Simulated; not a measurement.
# 1T-SbTeI monolayer in a perpendicular field

Aim: how the 1T-SbTeI monolayer screens a field along its normal, and what the field does to its bands. A positive field points along +c.

Main program and level: unnamed code; plane-wave DFT, PBE-D3(BJ), built-in PAW, in the first sound run; inputs show where later runs differ.

**1. Set-up**

The cell holds 3 atoms: 1 I, 1 Sb and 1 Te. Cell: a = 4.277 Å, b = 4.277 Å, c = 21.127 Å, α = 90.0°, β = 90.0°, γ = 120.0°. Vacuum lies along c.

**2. Relaxing the slab**

The starting cell is a guess, so the in-plane lattice and the atoms are relaxed first, with the slab cut off from its images along the normal. The program lengthens the vector along the normal by itself, so c and the volume that it reports differ from the typed ones.

input.yaml

```yaml
crystal:
  lattice:
    - [4.27725, 0.0, 0.0]
    - [-2.138625, 3.7042071583, 0.0]
    - [0.0, 0.0, 21.1274305554]
  atoms:
    - { symbol: I, position: [0.6666666667, 0.3333333333, 0.4259864907] }
    - { symbol: Sb, position: [0.0, 0.0, 0.5032374727] }
    - { symbol: Te, position: [0.3333333333, 0.6666666667, 0.5740135093] }
  periodic: [true, true, false]
kpoints:
  mp_grid: { grid: [12, 12, 1] }
hamiltonian:
  xc: pbe
  dispersion: d3bj
scf:
  occupations: { method: fermi_dirac, width: 0.05 }
  convergence: { dr2_threshold: 1.0e-09 }
relax:
  f_tol: 0.004
  max_steps: 90
  cell: {}
output:
  write_potential: true
  write_density: true
  volumetric_format: npy
```

The run is started by

```bash
> dft run input.yaml --threads 4 --pin off --max-ram 6144MiB --backend cpu --events-out ev --progress --plain --runs-dir out
```

Numbers of over 12 decimals in the logs are rounded to 6 here.

Output:

```text
Warning: crystal.periodic: the lattice vector that does not repeat stood 0.000° off the slab's normal, 21.127 Å along it as the deck builds it. The run solves the slab on a vector along the normal, 30.055 Å long, with every atom where it was (on the deck's vector they left 18.00 Å outside them, and the widest stretch free of ions among them is 1.63 Å). A fractional position that the run reports is one of the run's ce [...]
Warning: relax.cell: scf.convergence.dr2_threshold = 1e-9 eV is looser than the 1.74085177896e-10 eV advised for a relaxation that steers and ends on the stress (1e-10 eV for each atom of the cell: 3, times the square of relax.cell.stress_2d_tol = 0.05 N/m over 13.1 Å (the atoms' height at the walk's start and 5 Å past either face), 3.809e-2 GPa, over a crystal's default 0.05). What an SCF threshold leaves in a stress goes as its square root, and in the free energy as the threshold itself, and one threshold admits the most on a small cell: [figures from the program's tests cut] Set scf.convergence.dr2_threshold to 1.74085177896e-10 eV or tighter. [rest of the remark cut]
crystal.periodic: the lattice vector that does not repeat stood 0.000° off the slab's normal, 21.127 Å along it as the deck builds it. The run solves the slab on a vector along the normal, 30.055 Å long, with every atom where it was (on the deck's vector they left 18.00 Å outside them, and the widest stretch free of ions among them is 1.63 Å). A fractional position that the run reports is one of the run's cell, which [...]
Engine: dft, aarch64-unknown-linux-gnu
Pseudopotentials: kind: paw
Pseudopotential: I, paw, valence charge 17, recommended cutoff 420 eV (normal), I.paw
Pseudopotential: Sb, paw, valence charge 15, recommended cutoff 420 eV (normal), Sb.paw
Pseudopotential: Te, paw, valence charge 16, recommended cutoff 420 eV (normal), Te.paw
Functional definition: PBE
  parameter kappa = 0.804
  parameter beta = 0.066725
  exchange = pbe_x(kappa = kappa, mu = beta*pi^2/3)
  correlation = pbe_c(beta = beta)
Crystal: 3 atoms, lattice volume = 476.184 Å³
Basis set: ecut = 420 eV, 9263 PW (Γ), exchange–correlation on 60×60×432 points (8 copies of the dense FFT grid, shifted against one another)
Bands: 29, of which v1, the nominal top of the filled ones, is band 24 counted from 1 (23 counted from 0)
Symmetry: 6 space group operations
Space group: P3m1 (ITA 156), of the structure as read, at distance tolerance 7.8e-5 Å
k-points: 19 of 144 (time reversal used)
Non-local potential: I, projectors of the file, l = 0: 2, l = 1: 2, l = 2: 2, l = 3: 2
Non-local potential: Sb, projectors of the file, l = 0: 2, l = 1: 2, l = 2: 2, l = 3: 2
Non-local potential: Te, projectors of the file, l = 0: 2, l = 1: 2, l = 2: 2, l = 3: 2
PAW form: soft (Blöchl's): semilocal exchange-correlation on the pseudo side does not see the compensation charge
PAW one-centre angular grid: I, 590 points (default); XC on 64 Gauss nodes
PAW one-centre angular grid: Sb, 590 points (default); XC on 64 Gauss nodes
PAW one-centre angular grid: Te, 590 points (default); XC on 64 Gauss nodes
Initial density: superposition of atomic densities (neutral atoms: chi_scale 0, normalization atom), corrected by the library's trained network
Initial wavefunctions: pseudopotential atomic-orbital guess
Functional: x = pbe(κ = 0.804, μ = 0.219515), c = pbe(β = 0.066725)
SCF iter   1: F=—  HF=-20978.438437 eV  |F-HF|=—  |Δ(HF+E_count)|=         —  Δρ=1.31e-3  dr2=1.90e-1  ethr=1.77e-3  ⟨swp⟩=16.5  Hψ=4038  notcnv=0
preconditioner: auto → Resta (q_TF=auto, 1.861 Å⁻¹)  ε∞=1.6  [insulator: Δε(μ)=0.704 eV  Ē_g=9.104 eV  σ=0.050 eV  W_gap=1.00  n_scr=58 (ndim 8)  ℏωp=7.2 eV  f_vac=0.765  D(μ)=0.00/eV (n_scr^D=0)  ε∞_Penn≈1.6  vacuum switching on, ρ_ref=6.0e-3 e/Å³]
SCF iter   2: F=—  HF=-20978.527934 eV  |F-HF|=—  |Δ(HF+E_count)|=   8.95e-2  Δρ=4.03e-3  dr2=1.24e0  ethr=3.96e-4  ⟨swp⟩=5.5  Hψ=1328  notcnv=0  defer=14  recentre
SCF iter   3: F=—  HF=-20978.420326 eV  |F-HF|=—  |Δ(HF+E_count)|=   1.08e-1  Δρ=4.89e-4  dr2=5.57e-3  ethr=3.96e-4  ⟨swp⟩=4.8  Hψ=1120  notcnv=0  defer=14
SCF iter   4: F=—  HF=-20978.420863 eV  |F-HF|=—  |Δ(HF+E_count)|=   5.36e-4  Δρ=2.59e-4  dr2=9.31e-4  ethr=1.16e-5  ⟨swp⟩=3.4  Hψ=1201  notcnv=0  defer=15
SCF iter   5: F=—  HF=-20978.420981 eV  |F-HF|=—  |Δ(HF+E_count)|=   1.18e-4  Δρ=1.42e-4  dr2=1.05e-4  ethr=1.94e-6  ⟨swp⟩=2.2  Hψ=648  notcnv=0  defer=15
SCF iter   6: F=—  HF=-20978.421052 eV  |F-HF|=—  |Δ(HF+E_count)|=   7.13e-5  Δρ=3.97e-5  dr2=1.28e-5  ethr=2.19e-7  ⟨swp⟩=3.1  Hψ=1110  notcnv=0  defer=15
SCF iter   7: F=—  HF=-20978.421043 eV  |F-HF|=—  |Δ(HF+E_count)|=   8.80e-6  Δρ=1.83e-5  dr2=3.92e-6  ethr=2.66e-8  ⟨swp⟩=3.1  Hψ=1256  notcnv=0  defer=15
SCF iter   8: F=—  HF=-20978.420978 eV  |F-HF|=—  |Δ(HF+E_count)|=   6.53e-5  Δρ=5.86e-6  dr2=4.75e-7  ethr=8.17e-9  ⟨swp⟩=2.4  Hψ=908  notcnv=0  defer=15
SCF iter   9: F=—  HF=-20978.420978 eV  |F-HF|=—  |Δ(HF+E_count)|=   5.12e-8  Δρ=1.53e-6  dr2=2.59e-8  ethr=9.90e-10  ⟨swp⟩=3.5  Hψ=1021  notcnv=0  defer=15
SCF iter  10: F=—  HF=-20978.420978 eV  |F-HF|=—  |Δ(HF+E_count)|=   4.33e-9  Δρ=4.97e-7  dr2=1.73e-9  ethr=5.41e-11  ⟨swp⟩=3.3  Hψ=915  notcnv=0  defer=15
SCF iter  11: F=-20978.420978 eV  HF=-20978.420978 eV  |F-HF|=6.22e-10  |Δ(HF+E_count)|=   1.80e-9  Δρ=8.49e-8  dr2=1.61e-10  ethr=2.08e-12  ⟨swp⟩=11.8  Hψ=3800  notcnv=0
SCF 1 converged in 11 iterations: F = -20978.420978 eV  dr2 = 1.61e-10
  greatest PAW one-centre occupation: 0.999 electrons in one spin orbital (limit 2), on the I atom at site 0 (counted from 0), in its partial waves of l = 2
relax step   1: F+E_penalty+E_count = -20978.42097793 eV  Δ(F+E_penalty+E_count) = +0.000e0 eV  max|allowed force component| = 2.015e0 eV/Å  Δτ_max = 0.0000 Å  P = +3.918 N/m  Ω = 476.184 Å³  fix = [c, alpha, beta]  reactions: c +0.000 N/m  (11 SCF iters, accepted)
Crystal: 3 atoms, lattice volume = 480.985 Å³
Basis set: ecut = 420 eV, 9323 PW (Γ), exchange–correlation on 60×60×432 points (8 copies of the dense FFT grid, shifted against one another)
Initial density: handed on by an earlier stage of this run
Initial wavefunctions: those handed on with the density
iter 1 solved again at ethr=3.24e-4 eV; its pass at ethr=3.10e-3 eV (dr2=1.55e-1 eV) is discarded
SCF iter   1: F=—  HF=-20978.883533 eV  |F-HF|=—  |Δ(HF+E_count)|=         —  Δρ=2.68e-3  dr2=1.53e-1  ethr=3.24e-4  ⟨swp⟩=2.0  Hψ=3967  notcnv=0
[...]
SCF iter   2: F=—  HF=-20978.972965 eV  |F-HF|=—  |Δ(HF+E_count)|=   3.67e-2  Δρ=2.67e-3  dr2=5.95e-1  ethr=1.50e-4  ⟨swp⟩=5.1  Hψ=1477  notcnv=0  defer=6  recentre
SCF iter   3: F=—  HF=-20978.930757 eV  |F-HF|=—  |Δ(HF+E_count)|=   4.22e-2  Δρ=9.64e-4  dr2=1.21e-2  ethr=1.50e-4  ⟨swp⟩=4.6  Hψ=1027  notcnv=0  defer=7
SCF iter   4: F=—  HF=-20978.929351 eV  |F-HF|=—  |Δ(HF+E_count)|=   1.41e-3  Δρ=3.14e-4  dr2=2.93e-4  ethr=2.52e-5  ⟨swp⟩=2.0  Hψ=760  notcnv=0  defer=7
SCF iter   5: F=—  HF=-20978.929357 eV  |F-HF|=—  |Δ(HF+E_count)|=   6.05e-6  Δρ=8.60e-5  dr2=2.97e-5  ethr=6.10e-7  ⟨swp⟩=3.2  Hψ=970  notcnv=0  defer=7
SCF iter   6: F=—  HF=-20978.929356 eV  |F-HF|=—  |Δ(HF+E_count)|=   1.37e-6  Δρ=2.67e-5  dr2=5.80e-6  ethr=6.19e-8  ⟨swp⟩=2.6  Hψ=1023  notcnv=0  defer=7
SCF iter   7: F=—  HF=-20978.929358 eV  |F-HF|=—  |Δ(HF+E_count)|=   1.97e-6  Δρ=6.22e-6  dr2=2.79e-7  ethr=1.21e-8  ⟨swp⟩=2.9  Hψ=1153  notcnv=0  defer=7
SCF iter   8: F=—  HF=-20978.929291 eV  |F-HF|=—  |Δ(HF+E_count)|=   6.64e-5  Δρ=2.03e-6  dr2=1.72e-8  ethr=5.81e-10  ⟨swp⟩=3.8  Hψ=1180  notcnv=0  defer=7
SCF iter   9: F=—  HF=-20978.929291 eV  |F-HF|=—  |Δ(HF+E_count)|=   3.12e-8  Δρ=5.99e-7  dr2=1.33e-9  ethr=3.59e-11  ⟨swp⟩=3.4  Hψ=1172  notcnv=0  defer=7
SCF iter  10: F=-20978.929291 eV  HF=-20978.929291 eV  |F-HF|=5.46e-11  |Δ(HF+E_count)|=   5.54e-9  Δρ=1.11e-7  dr2=6.83e-11  ethr=2.08e-12  ⟨swp⟩=10.4  Hψ=3437  notcnv=0
SCF 3 converged in 10 iterations: F = -20978.929291 eV  dr2 = 6.83e-11
relax step   3: F+E_penalty+E_count = -20978.92929132 eV  Δ(F+E_penalty+E_count) = -6.193e-2 eV  max|allowed force component| = 1.424e-1 eV/Å  Δτ_max = 0.1102 Å  P = -0.158 N/m  Ω = 474.780 Å³  energy of the carried Pulay correction = +4.941e-5 eV  fix = [c, alpha, beta]  reactions: c -0.000 N/m  (10 SCF iters, accepted)
[...]
relax step   4: F+E_penalty+E_count = -20978.93325121 eV  Δ(F+E_penalty+E_count) = -3.960e-3 eV  max|allowed force component| = 2.926e-2 eV/Å  Δτ_max = 0.0304 Å  P = -0.146 N/m  Ω = 470.753 Å³  energy of the carried Pulay correction = +1.920e-4 eV  fix = [c, alpha, beta]  reactions: c -0.000 N/m  (8 SCF iters, accepted)
[...]
relax step   5: F+E_penalty+E_count = -20978.93373528 eV  Δ(F+E_penalty+E_count) = -4.841e-4 eV  max|allowed force component| = 1.068e-2 eV/Å  Δτ_max = 0.0026 Å  P = +0.021 N/m  Ω = 467.978 Å³  energy of the carried Pulay correction = +2.909e-4 eV  fix = [c, alpha, beta]  reactions: c +0.000 N/m  (8 SCF iters, accepted)
[...]
relax step   6: F+E_penalty+E_count = -20978.93375627 eV  Δ(F+E_penalty+E_count) = -2.099e-5 eV  max|allowed force component| = 1.825e-3 eV/Å  Δτ_max = 0.0022 Å  P = -0.000 N/m  Ω = 467.955 Å³  energy of the carried Pulay correction = +2.917e-4 eV  fix = [c, alpha, beta]  reactions: c -0.000 N/m  (6 SCF iters, accepted)
Initial wavefunctions: pseudopotential atomic-orbital guess (no wavefunctions were taken with the density)
iter 1 solved again at ethr=2.97e-6 eV; its pass at ethr=3.10e-3 eV (dr2=1.43e-3 eV) is discarded
SCF iter   1: F=—  HF=-20978.933553 eV  |F-HF|=—  |Δ(HF+E_count)|=         —  Δρ=7.26e-6  dr2=4.97e-8  ethr=2.97e-6  ⟨swp⟩=5.0  Hψ=5622  notcnv=0
eigensolver tolerance schedule: the retry pair's looser diagonalisation over-reported the residual by 28657.18 of it (diagonalisation noise at an unbounded share of the residual, at the tolerance the schedule requests for it); recorded, not acted on — ethr = c·dr2/N_el stays at c = 1.0e-1
preconditioner: auto → Resta (q_TF=auto, 1.867 Å⁻¹)  ε∞=1.7  [insulator: Δε(μ)=1.268 eV  Ē_g=8.592 eV  σ=0.050 eV  W_gap=1.00  n_scr=58 (ndim 8)  ℏωp=7.3 eV  f_vac=0.745  D(μ)=0.00/eV (n_scr^D=0)  ε∞_Penn≈1.7  vacuum switching on, ρ_ref=5.4e-3 e/Å³]
SCF iter   2: F=—  HF=-20978.933484 eV  |F-HF|=—  |Δ(HF+E_count)|=   6.93e-5  Δρ=3.57e-6  dr2=6.46e-8  ethr=1.04e-10  ⟨swp⟩=5.5  Hψ=1824  notcnv=0
SCF iter   3: F=—  HF=-20978.933484 eV  |F-HF|=—  |Δ(HF+E_count)|=   5.18e-8  Δρ=2.87e-6  dr2=5.40e-7  ethr=1.04e-10  ⟨swp⟩=3.1  Hψ=1028  notcnv=0  recentre
SCF iter   4: F=—  HF=-20978.933484 eV  |F-HF|=—  |Δ(HF+E_count)|=   3.61e-8  Δρ=1.29e-6  dr2=4.55e-9  ethr=1.04e-10  ⟨swp⟩=2.3  Hψ=645  notcnv=0
SCF iter   5: F=-20978.933484 eV  HF=-20978.933484 eV  |F-HF|=8.00e-11  |Δ(HF+E_count)|=   3.51e-9  Δρ=2.74e-7  dr2=1.24e-10  ethr=2.08e-12  ⟨swp⟩=15.3  Hψ=4517  notcnv=0
SCF 7 converged in 5 iterations: F = -20978.933484 eV  dr2 = 1.24e-10
relax step   7: F+E_penalty+E_count = -20978.93348381 eV  Δ(F+E_penalty+E_count) = +2.725e-4 eV  max|allowed force component| = 1.815e-3 eV/Å  Δτ_max = 0.0000 Å  P = -0.001 N/m  Ω = 467.955 Å³  fix = [c, alpha, beta]  reactions: c -0.000 N/m  stress off target by 9.77e-4 N/m on what of the cell is left free  SCF on the basis re-selected at this cell (its energy is not comparable with the rows above)  (5 SCF iters)
basis re-selected at this cell: Δ(F+E_penalty+E_count) = +2.725e-4 eV, ΔP = -0.001 N/m vs the last step (what re-selecting the basis moved, of the pressure what is left beyond the Pulay correction that the steps carried, after the strain that the cell walked since its last selection, with what the two solves' SCF thresholds leave and, on support functions, any second-order correction that the steps lacked; it is no m [...]
SCF converged after 5 iterations
Free energy (F): -20978.933484 eV
Harris-Foulkes:  -20978.933484 eV  (|F-HF|=8.00e-11)
Internal energy: -20978.933484 eV  (E = F + TS)
E sigma→0 (E₀):  -20978.933484 eV
Entropy (-TS):   -0.000000 eV (-0.000 meV/atom)
Fermi energy:    -4.624107 eV
--- Per-component energies (eV) ---
  E_band       = -1442.333506
  E_kinetic    = 574.413906
  E_local      = -80318.509576  (includes V_loc(G=0)·N_el)
  E_nonlocal   = -40.657309
  E_hartree    = 39978.194663
  E_xc         = -390.065731
  E_vxc        = -327.748253  (∫ρ·V_xc dr)
  E_paw        = -14051.295140  (= ΣΔE_a)
  E_vpaw       = -1286.221195  (= ΣTr[D̂ρ^β])
  E_aug_tail   = -0.000182  (compensation charges beyond the density's cutoff)
  E_ewald      = 33269.839122
  E_disp       = -0.853238  (pairwise vdW)
  E_smearing   = -0.000000  (= −TS)
  E_closure    = -0.000000  (closes the sum)
  Σ components = -20978.933484   (vs F -20978.933484, Δ=0.00e0)
--- Forces (eV/Å), atoms counted from 1 ---
  atom   1  I      0.00000000    -0.00000000    -0.00036868
  atom   2  Sb    -0.00000000    -0.00000000     0.00181529
  atom   3  Te    -0.00000000     0.00000000    -0.00144619
  max |Σ_I F_I| component: 4.20e-7 eV/Å
--- 2D stress c σ (N/m, compression-positive) ---
       -0.000977       0.000000       0.000000
        0.000000      -0.000977      -0.000000
        0.000000      -0.000000      -0.000000
  P = ½ c Tr σ = -0.0010 N/m
--- Band table (eV; the first three rows and the last of 19) ---
  k-point 0: bands = [... 20 lower, -6.6993, -6.0955, -6.0955, -5.8292, -4.0452, -3.4868, -3.4868, -0.7516, ... 1 higher]
  k-point 1: bands = [... 20 lower, -6.8605, -6.4496, -6.0800, -5.4753, -3.8060, -3.4079, -3.3732, -0.6553, ... 1 higher]
  k-point 2: bands = [... 20 lower, -7.1920, -6.9011, -6.1154, -5.3694, -3.7156, -3.1075, -2.8078, -0.4661, ... 1 higher]
  k-point 18: bands = [... 20 lower, -8.8908, -7.0409, -6.9019, -5.9894, -2.9191, -2.4081, -2.0603, 1.2333, ... 1 higher]
  the weakly bound empty levels are not read free of the cell's end (no_gap_told)
--- Relaxed structure (6 steps of the walk, 6 accepted, 1 SCFs on fresh bases) ---
  F+E_penalty+E_count = -20978.93348381 eV   max|allowed force component| = 1.815e-3 eV/Å   (the final SCF, on the basis selected at the relaxed cell)
  cell:  # Å, volume = 467.9555 Å³
    - [4.240134, 0.0, 0]
    - [-2.120067, 3.672064, 0]
    - [0, 0, 30.054861]
  atoms:
    - { symbol: I, position: [0.666667, 0.333333, 0.288017] }
    - { symbol: Sb, position: [0, 0, 0.356054] }
    - { symbol: Te, position: [0.333333, 0.666667, 0.412648] }
```

The job ended after 53 s (4 threads of Arm Neoverse V1, shared host; peak memory 0.89 GiB; 3.4 min of CPU time).

The steps of the relaxation:

| step | energy less that of the first step (eV) | largest force component (eV/Å) | volume (Å³) |
| --- | --- | --- | --- |
| 1 | 0.0000 | 2.0153 | 476.18 |
| 2 | -0.4464 | 0.6780 | 480.99 |
| 3 | -0.5083 | 0.1424 | 474.78 |
| 4 | -0.5123 | 0.0293 | 470.75 |
| 5 | -0.5128 | 0.0107 | 467.98 |
| 6 | -0.5128 | 0.0018 | 467.96 |
| 7* | -0.5125 | 0.0018 | 467.96 |

Relaxation steps marked * repeat the geometry before them on a plane-wave basis chosen anew for their cell, so energy and pressure can jump there.

The run keeps the 6 symmetry operations that it works with, so distortions that break them were not tested.

| cell as run | before | after | change |
| --- | --- | --- | --- |
| a (Å) | 4.277 | 4.240 | -0.9 % |
| b (Å) | 4.277 | 4.240 | -0.9 % |

The atoms that moved most (Å, along periodic axes as changes of fractional coordinates times the final cell, across vacuum about the mean position):

| atom | dx | dy | dz | length |
| --- | --- | --- | --- | --- |
| I1 | 0.000 | 0.000 | -0.344 | 0.344 |
| Te3 | 0.000 | 0.000 | 0.275 | 0.275 |
| Sb2 | 0.000 | 0.000 | 0.069 | 0.069 |

The relaxed structure:

```
I Sb Te
1.0
     4.24013    0.00000    0.00000
    -2.12007    3.67206    0.00000
     0.00000    0.00000   30.05486
I Sb Te
1 1 1
Direct
  0.66667 0.33333 0.28802
  0.00000 0.00000 0.35605
  0.33333 0.66667 0.41265
```

The lattice constant a goes from 4.277 to 4.240 Å.

[end of part 1 of 3]

[Logs are printed without paths, hosts, clocks, repeated set-up lines and the standing remarks that a program may print on its own settings, such as how far it seeks lower states.]

[Hosts, paths, dates, database ids (printed as entryN), source tags and the programs' standing remarks are cut or masked in the printed files.]

[Maps of the electrostatic potential energy from the program leave out the sawtooth potential of an applied field or a dipole correction, so their vacuum need not be flat; planar profiles and work functions include it.]
